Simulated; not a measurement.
# Au-Zn-Zn-Au stack of (100) layers: electron–phonon coupling and resistivity, part 2 of 3

Wanted: the electron–phonon coupling λ, α²F(ω) and the phonon-limited resistivity of Au-Zn-Zn-Au stack of (100) layers, on meshes from cheap to dear.

DFT PBEsol, scalar-relativistic, plane waves, PAW; PAW set soft_1.

So far: The starting structure; Relaxation; Tight relaxation.

**4. Phonons: q 2×2×1, k 6×6×1**

Couplings are defined for a stable lattice alone, so phonons come first.

Contents of input.yaml:

```yaml
crystal:
  lattice:
    - [2.7514275254, 0.0, 0.0]
    - [0.0, 2.7514275254, 0.0]
    - [0.0, 0.0, 35.5773943932]
  atoms:
    - { symbol: Au, position: [0.0, 0.0, 0.1578480142] }
    - { symbol: Zn, position: [0.5, 0.5, 0.2111757573] }
    - { symbol: Zn, position: [0.0, 0.0, 0.2635273594] }
    - { symbol: Au, position: [0.5, 0.5, 0.3168551025] }
  periodic: [true, true, false]
kpoints:
  mp_grid: { grid: [6, 6, 1] }
hamiltonian:
  xc: pbesol
  pseudopotentials: { kind: paw, paw: { folder: soft_1 }, xc_functional: pbe }
scf:
  occupations: { method: methfessel_paxton, width: 0.2 }
output:
  eigenvalues: true
phonons:
  method: dfpt
  qmesh: [2, 2, 1]
  temperatures: { t_max: 1000, t_step: 50 }
  qpath:
    path: [[0.0, 0.0, 0.0], [0.0, 0.5, 0.0], [0.5, 0.5, 0.0], [0.0, 0.0, 0.0]]
    npoints: 10
```

Started as:

```sh
$ dft run input.yaml --threads 4 --pin off --max-ram 12288MiB --backend cpu --events-out ev --progress --plain --runs-dir out
```

Numbers of over 12 decimals in the logs are rounded to 6 here.

The log of the run:

```text
Warning: crystal.symmetry: narrowed to the stabiliser of the run's FFT grids — unitary ops 16 → 8. A phonons.method: dfpt run fills in the rows of the dynamical matrix that it does not solve by its symmetry operations, which is exact only for operations that map its FFT grids onto themselves: filled in by any other, the frequencies could depend on the order in which like atoms are typed, or, by more than the grids' own error, on where the crystal sits among the grids' points. Excluded: 8 operations. The run can therefore solve more perturbations, solve them on more k-points, or both, and cost more. [rest of the remark cut]
[...]
Crystal: 4 atoms, lattice volume = 269.333 Å³
Basis set: ecut = 420 eV, 5363 PW (Γ), exchange–correlation on 40×40×480 points (8 copies of the dense FFT grid, shifted against one another)
Bands: 38, of which v1, the nominal top of the filled ones, is band 31 counted from 1 (30 counted from 0)
Symmetry: 16 space group operations
k-points: 10 of 36 (irreducible under 8 space group operations)
[...]
SCF iter   1: F=—  HF=-32580.057550 eV  |F-HF|=—  |Δ(HF+E_count)|=         —  Δρ=3.54e-2  dr2=3.40e0  ethr=3.10e-3  ⟨swp⟩=15.6  Hψ=3134  notcnv=0
[...]
SCF iter  14: F=-32579.061648 eV  HF=-32579.061648 eV  |F-HF|=1.60e-10  |Δ(HF+E_count)|=  2.69e-10  S|Δr|=    0.00e0  Δρ=1.96e-8  dr2=2.13e-12  ethr=1.00e-12  ⟨swp⟩=24.0  Hψ=3670  notcnv=0
SCF 1 converged in 14 iterations: F = -32579.061648 eV  dr2 = 2.13e-12
[...]
phonons: the bands overlap, so this run is a metal and interpolates without the dipole-dipole term. If the crystal is really an insulator or semiconductor, its LO-TO splitting is missing
NSCF: frozen V_eff on 10 k-points
WARN: eigensolver did not converge (k=2): 1 band(s) unlocked after 2 eigensolves, warm-restarted (20 sweeps on the last) at ethr=3.05e-12 eV (storage-precision floor; scheduled 1.00e-12 eV) (lowest unlocked band 37, counted from 0; max residual 3.61e-5 eV among the unlocked bands, 3.61e-5 eV over every band; other slots of this pass that fall short are told together in one closing line; warning suppressed until the next SCF loop or pass starts)
WARN: eigensolver did not converge in 4 slots of this pass, the one above among them; of largest residual over every band (k=5): 1 band(s) unlocked (lowest unlocked band 37, counted from 0; max residual 8.96e-4 eV among the unlocked bands, 8.96e-4 eV over every band); of lowest unlocked band (k=2): band 37
[...]
DFPT response loops at q = (0, 0, 0) (fractional): preconditioner auto → none (partly filled bands, converged f_vac=0.733); β = 0.50; Broyden in place of MSR1
[...]
SCF converged after 14 iterations
Stability not checked: this state was not tested for a lower state beside it, because cold or Methfessel-Paxton smearing, or corrected tetrahedra, fill the levels in a way that the test cannot read (fill_not_monotonic; see scf.lower_state_search)
Free energy (F): -32579.061648 eV
[...]
Internal energy: -32579.052872 eV  (E = F + TS)
E sigma→0 (E₀):  -32579.059454 eV
Entropy (-TS):   -0.008776 eV (-2.194 meV/atom)
Fermi energy:    -4.896071 eV
Step filling:    the computed levels leave a gap of 0.0000 eV = 0.0 smearing widths at the electron count; against every level under it full and every level over it empty, smearing changes F+E_penalty+E_count by -13.228 meV and its σ→0 estimate by -11.034 meV
[...]
--- Band table (eV; the first three rows and the last of 10) ---
  k-point 0: bands = [... 27 lower, -8.0710, -8.0710, -7.2587, -7.2583, -6.4257, -4.5573, -0.3037 (-0.3136°), -0.0726 (-0.1120°), ... 3 higher]
  k-point 1: bands = [... 27 lower, -8.0397, -8.0189, -7.6471, -7.6427, -5.4687, -3.4040, -0.0246 (-0.0255°), 0.3638 (0.3514°), ... 3 higher]
  k-point 2: bands = [... 27 lower, -8.3279, -7.9084, -7.9073, -7.3140, -4.6489, -3.4664, -1.4152, -1.0637, ... 3 higher]
  k-point 9: bands = [... 27 lower, -6.1177, -4.7107, -4.7107, -2.3754, -2.3754, -2.0398, -2.0398, 0.6833, ... 3 higher]
  ° read free of the cell's end (the report's vacuum.weakly_bound_levels)
--- Phonons (Γ-DFPT): 8 representative perturbations + reference (Σ response iterations 38) ---
  ASR residual: 7.139e-5 → 0.000e0 eV/Å²; symmetrization residual: 3.805e-5 eV/Å²
  The last average, over the group as it would stand without the narrowing to the FFT grids, took up to 2.733e-6 eV/Å² of the zone centre's force constants
  ASR residual per site (eV/Å²): 5.61e-5 7.14e-5 6.68e-5 5.76e-5
  Γ frequencies (cm⁻¹): 0.00 0.00 0.00 19.96 19.96 63.26 81.09 81.09 112.52 112.52 144.75 194.46
--- Phonons (arbitrary-q DFPT): 3 irreducible q on the 2×2×1 mesh ---
  q = [0.0000, 0.0000, 0.0000] (star 1, of the zone-centre solve; hermiticity 1.21e-5, symmetrization 2.32e-12, taken by the last average 4.35e-7): -0.00 -0.00 0.00 19.96 19.96 63.26 81.09 81.09 112.52 112.52 144.75 194.46
  q = [0.0000, -0.5000, 0.0000] (star 2, 12 solved perturbations on 16 of 36 k-point pairs; hermiticity 3.05e-6, symmetrization 1.65e-9, taken by the last average 2.63e-7): 45.60 45.60 58.18 58.18 91.11 91.11 107.39 107.39 165.51 165.51 197.62 197.62
  q = [-0.5000, -0.5000, 0.0000] (star 1, 8 solved perturbations in 104 linear systems a pass and spin channel, the states on 16 of 36 k-point pairs; hermiticity 2.54e-6, symmetrization 4.05e-9, taken by the last average 2.16e-7): 69.21 69.21 113.71 113.71 116.76 116.76 138.15 138.15 160.12 160.12 181.93 181.93
  sum rule: each row above includes the acoustic sum rule's correction from the zone centre's row sums; it moved no ω² by more than (0.54 cm⁻¹)²
  mesh force constants: q→R imaginary residual 1.08e-17; ASR residual 7.139e-5 → 0.000e0 eV/Å²; symmetrization residual 4.441e-15 eV/Å²
  interpolated dispersion: 31 rows × 12 modes
  density of states and harmonic sums: on the 22×22×1 q-mesh, interpolated from the force constants of a 2×2×1 supercell (no non-analytic term)
  largest difference from the sums on the solved wave vectors: F 1.12e-1 eV, S 1.70e-4 and C_V 5.84e-5 eV/K
  zero-point energy: 0.081675 eV/cell   skipped modes (ω ≤ 0): 9, of them read as no rigid motion or as one in doubt: 6 (6.612e-2 modes/cell left out, lowest -15.64 cm⁻¹)   left out of the sums: 6.03e-3 of the cell's modes: C_V's classical limit lies that fraction below 3 k_B per atom; for a crystal, a wire or a layer, F and S can be off by more, and a phonons.interpolated_qmesh denser along its periods is the remedy for the sampling
```

The job ended after 3.3 min (4 threads of Arm Neoverse V1, shared host; peak memory 1.1 GiB).

This step gave:

```
zero point energy                                                              : 0.08167 eV/cell
share of imaginary modes in the plain interpolation between solved wavevectors : 0.0045
highest frequency, solved or plainly interpolated                              : 197.6 cm⁻¹
```

Solved on the 2×2×1 mesh alone; all other wavevectors are interpolated. Phonon branches along the path, in cm⁻¹:

```csv
point,branch 1,branch 2,branch 3,branch 4,branch 9,branch 10,branch 11,branch 12
Γ,0,0,0,20,112,112,145,194
halfway,31,34,34,47,136,136,170,185
X,46,46,58,58,166,166,198,198
halfway,60,60,103,103,165,165,182,182
M,69,69,114,114,160,160,182,182
halfway,46,48,85,91,142,157,160,172
Γ,0,0,0,20,112,112,145,194
```

Among the solved wavevectors the lowest mode, translations apart, is 20 cm⁻¹, so these are real on this k mesh.

**5. Coupling and resistivity: q 2×2×1, k 6×6×1, scattering 12×12×1**

A first run on coarse meshes.

Changes to input.yaml since step 4:

```diff
@@ -27 +27,6 @@
     npoints: 10
+  electrical_resistivity:
+    mesh: [12, 12, 1]
+    temperatures: [20.0, 50.0, 77.0, 100.0, 150.0, 200.0, 300.0, 400.0, 600.0, 800.0]
+  superconductivity: { mesh: [12, 12, 1], eliashberg_equations: false }
+  electron_occupations: "off"
```

The log of the run:

```text
[the first part of the log is left out]
  E_xc         = -584.464920
  E_vxc        = -625.718801  (∫ρ·V_xc dr)
  E_paw        = -22897.019949  (= ΣΔE_a)
  E_vpaw       = -1630.121676  (= ΣTr[D̂ρ^β])
  E_aug_tail   = 0.002520  (compensation charges beyond the density's cutoff)
  E_ewald      = 135410.560847
  E_core_change = 2.213766  (= ΣΔE_core)
  E_smearing   = -0.008776  (= −TS)
  E_closure    = -0.000000  (closes the sum)
  Σ components = -32579.061648   (vs F -32579.061648, Δ=0.00e0)
--- Band table (eV; the first three rows and the last of 10) ---
  k-point 0: bands = ["-110.7232", "-110.7232", "-62.0057", "-62.0057", "-61.9457", "-61.9457", "-61.9457", "-61.9457", "-15.5097", "-13.9523", "-13.4190", "-13.3567", "-13.0343", "-12.9952", "-12.6806", "-12.6806", "-12.3659", "-12.2464", "-12.2464", "-12.1796", "-11.6490", "-11.2761", "-11.2606", "-10.1469", "-8.7000", "-8.1071", "-8.1071", "-8.0710", "-8.0710", "-7.2587", "-7.2583", "-6.4257", "-4.5573", "-0.3037 (-0.3136°)", "-0.0726 (-0.1120°)", "0.6902", "0.9207", "1.9377"]
  k-point 1: bands = ["-110.7211", "-110.7211", "-62.0012", "-62.0012", "-61.9963", "-61.9963", "-61.9417", "-61.9417", "-14.9542", "-13.5910", "-13.2759", "-13.1727", "-13.0226", "-12.7245", "-12.6648", "-12.5419", "-12.5011", "-12.4923", "-12.2504", "-12.1982", "-11.2515", "-10.9045", "-10.6935", "-9.9541", "-8.8379", "-8.8216", "-8.3797", "-8.0397", "-8.0189", "-7.6471", "-7.6427", "-5.4687", "-3.4040", "-0.0246 (-0.0255°)", "0.3638 (0.3514°)", "0.4895 (0.4480°)", "1.2391", "1.4703"]
  k-point 2: bands = ["-110.7169", "-110.7169", "-62.0971", "-62.0971", "-61.9919", "-61.9919", "-61.9337", "-61.9337", "-13.7664", "-13.4645", "-13.0481", "-12.9560", "-12.8004", "-12.7016", "-12.6809", "-12.6578", "-12.3214", "-12.2059", "-12.2051", "-11.6279", "-10.8806", "-10.6545", "-9.9089", "-9.3206", "-8.6434", "-8.6158", "-8.3376", "-8.3279", "-7.9084", "-7.9073", "-7.3140", "-4.6489", "-3.4664", "-1.4152", "-1.0637", "1.1436 (1.1436°)", "1.7072", "2.1477"]
  k-point 9: bands = ["-110.7066", "-110.7066", "-62.1274", "-62.1274", "-62.1274", "-62.1274", "-61.9696", "-61.9696", "-13.4598", "-13.4598", "-13.3357", "-13.3357", "-12.6936", "-12.6936", "-12.5559", "-12.5559", "-12.0256", "-12.0256", "-11.1536", "-11.1536", "-10.0694", "-10.0694", "-9.6688", "-9.6688", "-8.2294", "-8.2294", "-6.1177", "-6.1177", "-4.7107", "-4.7107", "-2.3754", "-2.3754", "-2.0398", "-2.0398", "0.6833", "0.6833", "0.7461", "0.7461"]
  ° read free of the cell's end (the report's vacuum.weakly_bound_levels)
--- Phonons (Γ-DFPT): 8 representative perturbations + reference (Σ response iterations 38) ---
  ASR residual: 2.789e-5 → 0.000e0 eV/Å²; symmetrization residual: 1.482e-7 eV/Å²
  The last average, over the group as it would stand without the narrowing to the FFT grids, took up to 3.997e-8 eV/Å² of the zone centre's force constants
  ASR residual per site (eV/Å²): 1.27e-5 2.79e-5 2.78e-5 1.27e-5
  Γ frequencies (cm⁻¹): 0.00 0.00 0.00 19.95 19.95 63.26 81.09 81.09 112.52 112.52 144.75 194.46
--- Phonons (arbitrary-q DFPT): 3 irreducible q on the 2×2×1 mesh ---
  q = [0.0000, 0.0000, 0.0000] (star 1, of the zone-centre solve; hermiticity 4.72e-8, symmetrization 2.32e-12, taken by the last average 6.37e-9): -0.00 -0.00 0.00 19.95 19.95 63.26 81.09 81.09 112.52 112.52 144.75 194.46
  q = [0.0000, -0.5000, 0.0000] (star 2, 12 solved perturbations on 16 of 36 k-point pairs; hermiticity 2.95e-8, symmetrization 2.15e-10, taken by the last average 4.55e-9): 45.60 45.60 58.18 58.18 91.11 91.11 107.39 107.39 165.51 165.51 197.62 197.62
  q = [-0.5000, -0.5000, 0.0000] (star 1, 8 solved perturbations in 104 linear systems a pass and spin channel, the states on 16 of 36 k-point pairs; hermiticity 2.63e-8, symmetrization 6.81e-10, taken by the last average 2.13e-9): 69.22 69.22 113.71 113.71 116.76 116.76 138.15 138.15 160.12 160.12 181.93 181.93
  sum rule: each row above includes the acoustic sum rule's correction from the zone centre's row sums; it moved no ω² by more than (0.34 cm⁻¹)²
  mesh force constants: q→R imaginary residual 1.08e-17; ASR residual 2.789e-5 → 0.000e0 eV/Å²; symmetrization residual 3.553e-15 eV/Å²
  interpolated dispersion: 31 rows × 12 modes
  density of states and harmonic sums: on the 22×22×1 q-mesh, interpolated from the force constants of a 2×2×1 supercell (no non-analytic term)
  largest difference from the sums on the solved wave vectors: F 1.12e-1 eV, S 1.70e-4 and C_V 5.84e-5 eV/K
  zero-point energy: 0.081675 eV/cell   skipped modes (ω ≤ 0): 9, of them read as no rigid motion or as one in doubt: 6 (6.612e-2 modes/cell left out, lowest -15.64 cm⁻¹)   left out of the sums: 6.03e-3 of the cell's modes: C_V's classical limit lies that fraction below 3 k_B per atom; for a crystal, a wire or a layer, F and S can be off by more, and a phonons.interpolated_qmesh denser along its periods is the remedy for the sampling
Error: electrical resistivity: the mode of lowest frequency at the wavevector [0.0833, 0.0833, 0.0000] is imaginary, -15.36 cm⁻¹ (written negative): every mode at the wavevectors of the force constants' own supercell is real, and this one is interpolated between them; take force constants of more repeats (phonons.supercell, under dfpt phonons.qmesh), or, with a block electrical_resistivity or superconductivity, name a file of force constants under which the crystal is stable (phonons.electron_phonon_force_constants)
The harmonic force constants that this run solved are whole in <dir>
```

The job ended after 3.5 min (4 threads; peak memory 1.1 GiB).

The run ended with an error.

The program's message: “electrical resistivity: the mode of lowest frequency at the wavevector [0.0833, 0.0833, 0.0000] is imaginary, -15.36 cm⁻¹ (written negative): every mode at the wavevectors of the force constants' own …”

The run stops because a mode is imaginary on the scattering mesh, where no scattering rate is defined; denser k meshes, other smearings and, between solved wavevectors, finer q meshes show whether the instability is real.

[end of part 2 of 3]

[Logs are printed without paths, hosts, clocks, repeated set-up lines and the standing remarks that a program may print on its own settings, such as how far it seeks lower states.]

[Hosts, paths, dates, database ids (printed as entryN), source tags and the programs' standing remarks are cut or masked in the printed files.]
